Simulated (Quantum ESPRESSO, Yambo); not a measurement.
An input for Yambo 5.3.0 (InSe (GaSe-type monolayer)):

```
HF_and_locXC
gw0
dyson
ppa
em1d
rim_cut
rim_w
RandQpts= 3000000
RandGvec= 100 RL
CUTGeo= "slab z"
RandGvecW= 9 RL
EXXRLvcs= 104 Ry
VXCRLvcs= 416 Ry
Chimod= "HARTREE"
% BndsRnXp
 1 | 100 |
%
NGsBlkXp= 5 Ry
% LongDrXp
 1 | 1 | 0 |
%
% GbndRnge
 1 | 100 |
%
DysSolver= "n"
ExtendOut
PPAPntXp= 27.21138 eV
% QPkrange
 1 | 7 | 37 | 51 |
%
```

```sh
OMP_NUM_THREADS=1 mpirun -n 4 yambo -F gw1.in -J gw1 -C gw1 > gw1.log
```

The stored states that it reads are on a 6×6×1 mesh. The cell holds 4 atoms: 2 In and 2 Se. Cell: a = 4.086 Å, b = 4.086 Å, c = 19.000 Å, α = 90.0°, β = 90.0°, γ = 120.0°. Vacuum lies along c.

Q: Estimate wall time and host memory on 4 MPI ranks of Intel Xeon 6975P-C (Granite Rapids), shared host.

It took 45 min; on shared hardware allow 22 min to 89 min. Peak host memory was 10 GiB.

The screening grows as filled bands × empty bands × pairs of k points, times the square of the screening basis for the matrix.

[Paths, hosts, dates, memory and timing lines, banners, echoed tables and standing remarks are left out of the program output.]

[Logs are printed without paths, hosts, clocks, repeated set-up lines and the standing remarks that a program may print on its own settings, such as how far it seeks lower states.]

[Runs of the session that timed out or met a known fault of the program may be left out.]

[Hosts, paths, dates, database ids (printed as entryN), source tags and the programs' standing remarks are cut or masked in the printed files.]

[This study's Quantum ESPRESSO runs used version 7.5.]
